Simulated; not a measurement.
# Si(111) with SH on 25 % of the top atoms and H on the rest: bands and core levels

Aim: core-level components, unfolded bands and work function of Si(111) with SH on 25 % of the top atoms and H on the rest.

Main program and level: unnamed code; DFT, PBE, plane-wave PAW, scalar-relativistic; PAW set soft_1.

This is a report of a sequence of runs, with most program output left out.

## 1. The structure

The cell holds 33 atoms: 8 H, 1 S and 24 Si. Its edges and angles: a = 7.679 Å, b = 7.679 Å, c = 24.924 Å, α = 90.0°, β = 90.0°, γ = 60.0°. It derives from Si. How the cell was made: terminated face; group: SH; share of top atoms: 0.25; rest: H; oxygen in back bonds: 0; lower face: H. Regions: ad, 5 atoms (1 S and 4 H); L1, 4 atoms (4 Si); L2, 4 atoms (4 Si); L3, 4 atoms (4 Si); mid, 4 atoms (4 Si); rest, 12 atoms (8 Si and 4 H). Vacuum lies along c.

## 2. Relaxation

The cut or typed positions aren't at rest, and spectra shift with geometry, so the relaxation comes first. 12 atoms are held to stand for the bulk. A dipole correction cancels the field between unlike faces.

input.yaml

```yaml
crystal:
  lattice:
    - [7.6791796437, 0.0, 0.0]
    - [3.8395898218, 6.6503646517, 0.0]
    - [0.0, 0.0, 24.9237769138]
  atoms:
    - { symbol: H, position: [0.169288916, 0.0, 0.719143691] }
    - { symbol: S, position: [0.0, 0.0, 0.707106992] }
    - { symbol: H, position: [0.5, 0.0, 0.677416468] }
    - { symbol: H, position: [0.0, 0.5, 0.677416468] }
    - { symbol: H, position: [0.5, 0.5, 0.677416468] }
    - { symbol: Si, position: [0.0, 0.0, 0.622448876] }
    - { symbol: Si, position: [0.5, 0.0, 0.622448876] }
    - { symbol: Si, position: [0.0, 0.5, 0.622448876] }
[... 21 atom lines left out ...]
    - { symbol: H, position: [0.0, 0.0, 0.280856309] }
    - { symbol: H, position: [0.5, 0.0, 0.280856309] }
    - { symbol: H, position: [0.0, 0.5, 0.280856309] }
    - { symbol: H, position: [0.5, 0.5, 0.280856309] }
kpoints:
  mp_grid: { grid: [3, 3, 1] }
scf:
  occupations: { method: fermi_dirac, width: 0.02 }
  n_extra_bands: 23
hamiltonian:
  xc: pbe
  pseudopotentials: { kind: paw, paw: { folder: soft_1 } }
output:
  forces: true
  write_potential: true
  volumetric_format: []
efield:
  axis: 3
  dipole_correction: true
relax:
  f_tol: 0.03
  max_steps: 70
  constraints: [{ sites: [21, 22, 23, 24, 25, 26, 27, 28, 29, 30, 31, 32] }]
```

The run is started by

```console
> dft run input.yaml --threads 4 --pin off --max-ram 11264MiB --backend cpu --events-out ev --progress --plain --runs-dir out
```

Elapsed: 74 s, on 4 threads of Intel Xeon Platinum 8559C (Emerald Rapids), shared host; peak memory 2.3 GiB.

Relaxation path:

```
step  energy less that of the first step (eV)  largest force component (eV/Å)
   1                                   0.0000                          2.9199
   2                                  -0.4846                          1.1272
   3                                  -0.5944                          0.6108
   4                                  -0.5710                          0.4902
   5                                  -0.6112                          0.1588
   6                                  -0.6144                          0.0509
   7                                  -0.6157                          0.0332
   8                                  -0.6164                          0.2333
   9                                  -0.6173                          0.0521
  10                                  -0.6182                          0.0098
```

Relaxation step 4 was tried and not accepted.

The atoms that moved most (Å):

```
atom      dx      dy     dz  length
  H1  -0.256   0.535  0.009   0.594
  S2  -0.138  -0.092  0.087   0.187
  H5   0.002  -0.005  0.172   0.172
  H4  -0.010  -0.019  0.162   0.163
  H3  -0.017  -0.005  0.160   0.161
Si12  -0.009  -0.009  0.040   0.042
 Si9  -0.004  -0.008  0.041   0.042
Si11  -0.002  -0.003  0.040   0.040
```

The relaxed structure:

```cif
data_structure
_symmetry_space_group_name_H-M 'P 1'
_symmetry_Int_Tables_number 1
_cell_length_a 7.6792
_cell_length_b 7.6792
_cell_length_c 24.9238
_cell_angle_alpha 90.000
_cell_angle_beta 90.000
_cell_angle_gamma 60.000
_cell_volume 1272.84
loop_
_atom_site_label
_atom_site_type_symbol
_atom_site_fract_x
_atom_site_fract_y
_atom_site_fract_z
_atom_site_occupancy
H1 H 0.09566 0.08048 0.71949 1
S2 S 0.98898 0.98618 0.71059 1
H3 H 0.49815 0.99928 0.68382 1
H4 H 0.00008 0.49722 0.68391 1
H5 H 0.50064 0.49931 0.68432 1
Si6 Si 0.99988 0.99885 0.62352 1
Si7 Si 0.49902 0.99930 0.62346 1
Si8 Si 0.00007 0.49829 0.62356 1
Si9 Si 0.50001 0.49882 0.62409 1
Si10 Si 0.83235 0.33282 0.59238 1
Si11 Si 0.33339 0.33281 0.59261 1
Si12 Si 0.83279 0.83194 0.59262 1
Si13 Si 0.33374 0.83122 0.59236 1
Si14 Si 0.83338 0.33351 0.49759 1
Si15 Si 0.33341 0.33312 0.49781 1
Si16 Si 0.83359 0.83367 0.49771 1
Si17 Si 0.33329 0.83343 0.49756 1
Si18 Si 0.16666 0.16678 0.46558 1
Si19 Si 0.66658 0.16699 0.46561 1
Si20 Si 0.16695 0.66641 0.46563 1
Si21 Si 0.66681 0.66689 0.46557 1
Si22 Si 0.16667 0.16667 0.37088 1
Si23 Si 0.66667 0.16667 0.37088 1
Si24 Si 0.16667 0.66667 0.37088 1
Si25 Si 0.66667 0.66667 0.37088 1
Si26 Si 0.00000 0.00000 0.33943 1
Si27 Si 0.50000 0.00000 0.33943 1
Si28 Si 0.00000 0.50000 0.33943 1
Si29 Si 0.50000 0.50000 0.33943 1
H30 H 0.00000 0.00000 0.28086 1
H31 H 0.50000 0.00000 0.28086 1
H32 H 0.00000 0.50000 0.28086 1
H33 H 0.50000 0.50000 0.28086 1
```

Numbers from this step:

```yaml
free_energy: -16288.2542 eV
fermi_energy: 0.1481 eV
symmetry_operations: 1
gap_on_the_k_mesh: 1.109 eV
ionisation_potential_upper_face: 4.927 eV
upper_vacuum_level_less_the_lowest_empty_level_kohn_sham_affinity: 3.818 eV
ionisation_potential_lower_face: 4.672 eV
```

The relaxation ends 19 meV an atom lower, with a largest force component of 0.0098 eV/Å on the free atoms.

## 3. Bands by layer

The main run: bands along the zone's path, each state's share in the top and middle regions, the DOS and the planar potential. The cell holds 4 small cells, so the bands are unfolded.

input.yaml

```yaml
crystal:
  lattice:
    - [7.6791796437, 0.0, 0.0]
    - [3.8395898218, 6.6503646517, 0.0]
    - [0.0, 0.0, 24.9237769138]
  atoms:
    - { symbol: H, position: [0.0956560827, 0.0804751186, 0.7194890831] }
    - { symbol: S, position: [-0.0110170195, -0.0138161511, 0.7105873502] }
    - { symbol: H, position: [0.4981500514, -0.0007223879, 0.6838175509] }
    - { symbol: H, position: [8.43032e-05, 0.4972181675, 0.6839060261] }
    - { symbol: H, position: [0.5006386351, 0.4993100613, 0.6843206081] }
    - { symbol: Si, position: [-0.0001151465, -0.0011474243, 0.6235180346] }
    - { symbol: Si, position: [0.4990162576, -0.0006994642, 0.623457775] }
    - { symbol: Si, position: [6.62501e-05, 0.4982944532, 0.6235581939] }
[... 21 atom lines left out ...]
    - { symbol: H, position: [0.0, 0.0, 0.280856309] }
    - { symbol: H, position: [0.5, 0.0, 0.280856309] }
    - { symbol: H, position: [0.0, 0.5, 0.280856309] }
    - { symbol: H, position: [0.5, 0.5, 0.280856309] }
kpoints:
  mp_grid: { grid: [3, 3, 1] }
scf:
  occupations: { method: fermi_dirac, width: 0.02 }
  n_extra_bands: 37
hamiltonian:
  xc: pbe
  pseudopotentials: { kind: paw, paw: { folder: soft_1 } }
output:
  forces: true
  write_potential: true
  volumetric_format: []
  dos:
    projected:
      site_lists:
        adsorbate: [1, 0, 2, 3, 4]
        layer_1: [5, 6, 7, 8]
        layer_2: [9, 10, 11, 12]
        layer_3: [13, 14, 15, 16]
        middle: [17, 18, 19, 20]
        other_layers: [21, 22, 23, 24, 25, 26, 27, 28, 29, 30, 31, 32]
    de: 0.05
    e_range: [-30, 12]
    method: { smearing: { sigma: 0.12, scheme: gaussian } }
  eigenstates:
    kpoints:
      - [0.33333333, -0.33333333, 0.0]
      - [0.25, -0.375, 0.0]
      - [0.16666667, -0.41666667, 0.0]
      - [0.08333333, -0.45833333, 0.0]
      - [0.0, 0.5, 0.0]
      - [-0.08333333, 0.45833333, 0.0]
      # [... 29 more points ...]
      - [0.25, 0.5, 0.0]
      - [0.29166667, -0.41666667, 0.0]
    e_range: [-8.0, 6.0]
    unfold:
      supercell_matrix: [[2, 0, 0], [0, 2, 0], [0, 0, 1]]
      layers:
        axis: 3
        edges: [0.120367, 0.393357, 0.393457, 0.607968, 0.608068, 0.879976]
efield:
  axis: 3
  dipole_correction: true
```

Wall time 2.4 min (4 threads); peak memory 4.6 GiB.

Numbers from this step:

```yaml
fermi_energy: 0.1480 eV
zero_of_energy: valence-band maximum
share_of_occupied_states_in_no_projected_shell: 0.0118 of the occupied states in the window
```

A(k,E), total over k along the path and E. Zero: valence-band maximum.

Ten even steps from '0' (0.08 eV⁻¹) to '9' (6.93 eV⁻¹), each cell a mean:
```
322445455632223573332111111333
223367654365346754333333223422
001223556668997533322222343200
112111234555555432221111135311
443333333344344432233111231234
011000000002321122223444332110
000000000000000000122222210000
000000000000000000000111000000
000000000001211000000000000000
000000000135553210000000000000
000000123455555432221100000000
000112234554234544433222210000
112112333320001222233443332221
322345423200000122222222332223
223442232100000013212222234322
344333322111111112222222223443
443221110000000001112222222334
110001100000000000110000000001
000111111111111111111000000000
001111110000000000111100000000
222211111111111111111222233322
111111000000000000011111111111
```
Columns: k along the path (Å⁻¹) from 0 to 2.58; rows upwards: E (eV) from -7.15 to 4.90.

A(k,E), top over k along the path and E. Zero: valence-band maximum.

Values in eV⁻¹, 12 rows by 16 columns, each cell a mean:
```
0.61 0.63 0.82 0.89 0.84 0.89 0.69 0.75 1.02 0.69 0.58 0.46 0.40 0.34 0.64 0.63
0.20 0.30 0.39 0.59 0.79 0.92 1.14 1.08 0.69 0.48 0.35 0.37 0.41 0.51 0.44 0.20
0.42 0.34 0.32 0.33 0.37 0.50 0.49 0.51 0.45 0.38 0.39 0.32 0.26 0.40 0.32 0.42
0.04 0.05 0.04 0.04 0.05 0.07 0.16 0.11 0.09 0.17 0.24 0.33 0.39 0.21 0.08 0.04
0.02 0.02 0.02 0.03 0.04 0.09 0.23 0.17 0.07 0.04 0.04 0.05 0.05 0.03 0.02 0.02
0.07 0.07 0.09 0.14 0.29 0.55 0.67 0.66 0.45 0.27 0.19 0.14 0.11 0.09 0.08 0.08
0.24 0.30 0.32 0.46 0.57 0.55 0.33 0.40 0.56 0.55 0.55 0.55 0.54 0.43 0.30 0.24
0.46 0.43 0.58 0.51 0.44 0.19 0.13 0.14 0.31 0.38 0.34 0.37 0.37 0.47 0.46 0.46
0.67 0.69 0.53 0.46 0.32 0.31 0.31 0.31 0.30 0.41 0.44 0.45 0.51 0.53 0.67 0.67
0.27 0.23 0.24 0.24 0.19 0.17 0.16 0.17 0.18 0.21 0.26 0.21 0.19 0.19 0.21 0.27
0.18 0.24 0.34 0.34 0.31 0.28 0.28 0.28 0.29 0.31 0.36 0.28 0.17 0.16 0.17 0.17
0.27 0.26 0.25 0.19 0.18 0.18 0.18 0.18 0.18 0.18 0.21 0.30 0.32 0.31 0.29 0.27
```
Columns: k along the path (Å⁻¹) from 0 to 2.58; rows upwards: E (eV) from -7.15 to 4.90.

A(k,E), middle over k along the path and E. Zero: valence-band maximum.

Values in eV⁻¹, 12 rows by 16 columns, each cell a mean:
```
0.77 1.15 1.85 1.91 1.30 1.25 0.59 0.82 1.82 1.07 0.98 0.90 0.78 0.48 1.05 0.87
0.30 0.62 0.93 1.42 1.86 2.09 2.65 2.51 1.59 1.06 0.75 0.72 0.82 1.22 1.11 0.30
1.35 1.10 1.02 1.01 1.11 1.47 1.41 1.48 1.22 0.90 1.03 0.91 0.72 1.08 1.04 1.35
0.12 0.12 0.10 0.09 0.10 0.14 0.44 0.27 0.21 0.60 0.80 1.04 1.24 0.78 0.25 0.13
0.04 0.04 0.05 0.06 0.09 0.24 0.71 0.50 0.18 0.11 0.12 0.17 0.17 0.08 0.05 0.04
0.06 0.07 0.12 0.29 0.74 1.49 2.05 1.89 1.10 0.67 0.46 0.27 0.20 0.11 0.07 0.06
0.39 0.55 0.63 1.11 1.46 1.55 0.77 1.12 1.62 1.38 1.24 1.18 1.16 0.96 0.58 0.40
1.18 1.13 1.47 1.20 1.07 0.35 0.13 0.15 0.68 0.86 0.92 1.14 1.19 1.26 1.16 1.17
0.99 1.16 0.93 0.87 0.60 0.36 0.34 0.34 0.42 0.77 0.60 0.53 0.60 0.81 1.16 0.99
0.65 0.39 0.47 0.53 0.19 0.14 0.13 0.13 0.15 0.34 0.56 0.25 0.18 0.18 0.32 0.64
0.20 0.51 0.57 0.32 0.25 0.23 0.23 0.23 0.24 0.29 0.49 0.53 0.17 0.15 0.18 0.18
0.94 0.57 0.52 0.42 0.38 0.39 0.40 0.40 0.39 0.39 0.47 0.67 0.92 0.91 0.91 0.97
```
Columns: k along the path (Å⁻¹) from 0 to 2.58; rows upwards: E (eV) from -7.15 to 4.90.

A(k,E), bottom over k along the path and E. Zero: valence-band maximum.

Ten even steps from '0' (0.02 eV⁻¹) to '9' (2.39 eV⁻¹), each cell a mean:
```
322344455632222474332111001333
223355553375346854222222213422
000123455568997422211222233100
011101124544444321110001123210
322222222234334322222111221123
000000000001220012223444321100
000000000000000000111112100000
000000000000000000000000000000
000000000001210000000000000000
000000000135653210000000000000
000000012355445432211000000000
000011133442123433332222100000
111101332310000221123333321111
111234323100000022111111222111
222432132000000013211111123222
455323311111111111332222222454
433321100000000000112233333334
000000000000000000010000000000
000010111111111111101000000000
000111110000000000111100000000
221111111111111111111122222222
110111000000000000001111100011
```
Columns: k along the path (Å⁻¹) from 0 to 2.58; rows upwards: E (eV) from -7.15 to 4.90.

Peaks of A(k,E) at the labelled points: for each region the eleven nearest the zero at most, each over 6 % of that point's highest, less those above the energy where the solved bands run out; weight and spread sum the levels within three half widths or 0.3 eV, so near peaks share levels. Peaks of the spectral function, the first 40 of 125 rows:

```
point  weight on  E (eV)  A (1/eV)  weight near the peak  rms spread of levels (eV)
    K      total   -6.59     4.132                 2.024                      0.037
    K      total   -5.75     0.517                 0.135                      0.022
    K      total   -5.05     0.692                 0.194                          0
    K      total   -4.37     2.638                 1.978                      0.205
    K      total   -3.93     4.742                 3.054                       0.18
    K      total   -3.05     2.475                  1.11                      0.146
    K      total   -2.31     3.712                 2.084                      0.118
    K      total   -1.39     0.549                 0.254                      0.147
    K      total    2.55     4.674                 2.949                      0.139
    K      total    3.49      0.62                 0.194                      0.144
    K      total    4.49     3.468                  2.62                      0.197
    K        top   -5.75     0.289                 0.113                      0.023
    K        top   -5.05     0.363                 0.144                          0
    K        top   -3.95     1.071                  0.81                      0.235
    K        top   -3.65     0.793                 0.731                      0.183
    K        top   -3.05     0.595                 0.316                      0.205
    K        top   -2.31     0.643                 0.419                      0.168
    K        top   -1.37     0.311                 0.195                      0.147
    K        top   -1.11     0.245                 0.195                      0.147
    K        top    2.55     0.857                 0.528                      0.138
    K        top    3.51     0.225                 0.094                      0.144
    K        top    4.47     0.948                  0.73                      0.202
    K     middle   -6.61     2.464                 1.213                      0.037
    K     middle   -4.37     1.614                 1.116                        0.2
    K     middle   -3.95      1.65                 1.572                      0.275
    K     middle   -3.03     1.177                 0.492                      0.099
    K     middle   -2.29     2.312                 1.276                      0.102
    K     middle    2.53     2.652                 1.743                      0.144
    K     middle    3.45     0.234                 0.053                      0.136
    K     middle    4.49     1.275                 0.952                      0.195
    K     bottom   -6.57     1.056                 0.494                      0.009
    K     bottom   -3.93     2.041                  1.32                      0.161
    K     bottom   -3.05     0.706                 0.302                      0.131
    K     bottom   -2.29     0.763                 0.389                      0.092
    K     bottom    2.55     1.165                 0.677                      0.122
    K     bottom    3.49     0.166                 0.047                      0.145
    K     bottom    4.51     1.253                 0.937                      0.195
    Γ      total   -3.37      1.86                 1.067                      0.125
    Γ      total   -1.21     3.161                 3.112                      0.193
    Γ      total   -0.85     5.168                 4.997                      0.296
```

The DOS has structure finer than the step of the table below, so its rows give means over 0.5 eV, whole bins alone (the curve runs from -15.5 to 4.62 eV). Peaks (eV: height): total -6.58: 28.9, -2.28: 23.8, 3.52: 27.6, 4.32: 42.7; Si 3p -2.88: 17.3, -2.28: 21.2, -1.68: 20.9, 4.22: 21.2; Si 3s -10.58: 8.51, -9.48: 8.85, -8.98: 12.4, -6.58: 12.2; H 1s -6.48: 2.21, -5.58: 2.23, -4.08: 3.07, 3.42: 1.98; S 3p -5.08: 1.20, -3.48: 1.53, -1.88: 1.36, -1.38: 2.24.

DOS against E, zero at the valence-band maximum; means over each step; values in states/eV/cell:

```
E (eV)    total    Si 3p    Si 3s     H 1s     S 3p     S 3s
 -14.5        0        0        0        0        0        0
 -14.0    0.365   0.0301   0.0299   0.0563  0.00712    0.239
 -13.5     3.63    0.300    0.297    0.560   0.0708     2.37
 -13.0   7.7e-4   6.4e-5   6.3e-5   1.2e-4   1.5e-5   5.1e-4
 -12.5        0        0        0        0        0        0
 -12.0   0.0133   6.4e-4   0.0122   2.8e-4   1.3e-5   6.1e-5
 -11.5     1.54    0.177     1.31   0.0296  0.00148  0.00564
 -11.0     2.42    0.365     1.95   0.0626  0.00337   0.0105
 -10.5     6.90     1.49     5.12    0.196   0.0114   0.0245
 -10.0     5.84     1.35     4.15    0.257   0.0166   0.0216
  -9.5     9.99     2.51     7.08    0.277   0.0228   0.0227
  -9.0     11.4     2.95     7.69    0.593   0.0585   0.0323
  -8.5     5.50     1.56     3.55    0.309   0.0324  0.00943
  -8.0     5.12     1.37     3.09    0.532   0.0727   0.0153
  -7.5     5.50     1.85     3.01    0.506   0.0809  0.00574
  -7.0     3.12     1.20     1.54    0.286   0.0612  0.00224
  -6.5     16.3     7.69     6.78     1.33    0.322  0.00945
  -6.0     8.08     3.70     3.15    0.714    0.391   0.0250
  -5.5     6.29     2.27     1.71     1.33    0.779   0.0872
  -5.0     5.95     2.52     1.40    0.873    0.821    0.242
  -4.5     3.45     2.18    0.697    0.434   0.0804   0.0153
  -4.0     16.2     12.1    0.807     2.53    0.431   0.0473
  -3.5     17.4     12.4     1.55     2.04     1.09    0.101
  -3.0     16.5     14.1    0.540     1.00    0.693   0.0371
  -2.5     18.2     15.7    0.825    0.789    0.729   0.0179
  -2.0     17.4     15.4    0.606    0.366    0.877  0.00984
  -1.5     17.0     14.3    0.490    0.632     1.31  0.00690
  -1.0     11.0     9.36    0.134    0.391    0.958  0.00224
  -0.5     3.66     3.52  0.00157  0.00253   0.0615   6.5e-4
   0.0     1.11     1.06   3.4e-4   6.9e-4  0.00844   1.7e-4
   0.5  0.00589  0.00546   1.2e-4   5.6e-6   3.9e-5        0
   1.0     2.44     1.37    0.644   0.0386   0.0106  0.00282
   1.5     3.77     2.05    0.973   0.0841   0.0410  0.00797
   2.0     14.1     7.64     3.55    0.487    0.173   0.0335
   2.5     15.8     8.75     3.46    0.621    0.197   0.0496
   3.0     18.1     10.1     3.32    0.728    0.206   0.0537
   3.5     23.2     14.1     2.50     1.58    0.267   0.0642
   4.0     22.8     11.4     2.39     1.39    0.452   0.0642
```

This run's widths, added to any smearing of the DOS itself: Gaussian 0.6 eV, Lorentzian 0.2 eV plus 0.03 an eV of depth. Table of intensity by binding energy, zero at the valence-band maximum; values in % of the maximum within 13 eV:

```
binding energy (eV)  21.2 eV  100 eV  150 eV  1486.7 eV  8047.8 eV
                 -1     1.53    2.05    2.05       1.46      0.780
                  0     6.58    11.8    11.8       6.65       2.18
                  1     50.1    67.4    66.9       35.5       10.9
                  2     66.5    99.4    99.6       59.0       22.5
                  3     78.9    92.7    92.0       57.4       25.2
                  4     85.6    71.2    70.0       49.8       27.2
                  5     50.8    43.6    43.2       42.4       32.6
                  6     52.0    50.8    51.8       67.7       58.9
                  7     32.9    38.2    39.7       62.7       58.0
                  8     23.8    29.8    31.4       58.6       57.2
                  9     26.2    44.0    47.3       96.8       96.5
                 10     18.3    34.3    37.1       78.7       79.2
                 11     7.36    17.9    19.4       43.3       44.1
                 12        -    5.43    5.78       11.8       12.0
                 13        -    11.7    11.7       19.1       19.1
                 14        -    17.5    17.4       27.8       27.8
                 15        -    2.47    2.48       4.04       4.01
```

(Part 1 of 3 ends here.)

[Logs are printed without paths, hosts, clocks, repeated set-up lines and the standing remarks that a program may print on its own settings, such as how far it seeks lower states.]

[Hosts, paths, dates, database ids (printed as entryN), source tags and the programs' standing remarks are cut or masked in the printed files.]

[Maps of the electrostatic potential energy from the program leave out the sawtooth potential of an applied field or a dipole correction, so their vacuum need not be flat; work functions include it.]
